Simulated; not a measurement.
CF (chair-type functionalised monolayer), computed twice by G0W0.

The cell holds 4 atoms: 2 C and 2 F. Cell: a = 2.606 Å, b = 2.606 Å, c = 29.700 Å, α = 90.0°, β = 90.0°, γ = 120.0°. Vacuum lies along c.

```xyz
4
Lattice="2.6060 0.0000 0.0000 -1.3030 2.2569 0.0000 0.0000 0.0000 29.7000" Properties=species:S:1:pos:R:3
C     0.0000    1.5046   15.0962
C     1.3030    0.7523   14.6038
F     0.0000    1.5046   16.4689
F     1.3030    0.7523   13.2311
```

The structure was relaxed with PBE. The runs that relaxed it are not among those shown.

The first (start PBE, 6×6×1 mesh, 212 empty bands, screening to 66 eV, PAW set soft_1 files; 1 × NVIDIA H100 80GB HBM3 (shared by 6 runs) with 3 threads of AMD EPYC 7R13 (Zen 3), shared host) gave, on its mesh: starting gap 3.20 eV, G0W0 gap 6.69 eV, mean of 1 + 4πα/V (set by the cell height) 1.32, 10 s.

Q: The second changes mesh from 6×6×1 to 12×12×1. What does it give?

It gave: starting gap 3.20 eV, G0W0 gap 6.72 eV, mean of 1 + 4πα/V (set by the cell height) 1.31, 53 s. The G0W0 gap moves by +0.03 eV, +0.001 eV from the start and +0.03 eV from the correction. Σc changes by −0.05 eV at the valence top and +0.05 eV at the conduction bottom, and Σx − Vxc between them by −0.07 eV.

Limits: not at the basis limit; coarse mesh for a sheet.

[Paths, hosts, dates, memory and timing lines, banners, echoed tables and standing remarks are left out of the program output.]

[Logs are printed without paths, hosts, clocks, repeated set-up lines and the standing remarks that a program may print on its own settings, such as how far it seeks lower states.]

[Runs of the session that timed out or met a known fault of the program may be left out.]

[Cells called generated may have been cut or substituted from an entry of the Crystallography Open Database or the Materials Project.]

[Hosts, paths, dates, database ids (printed as entryN), source tags and the programs' standing remarks are cut or masked in the printed files.]
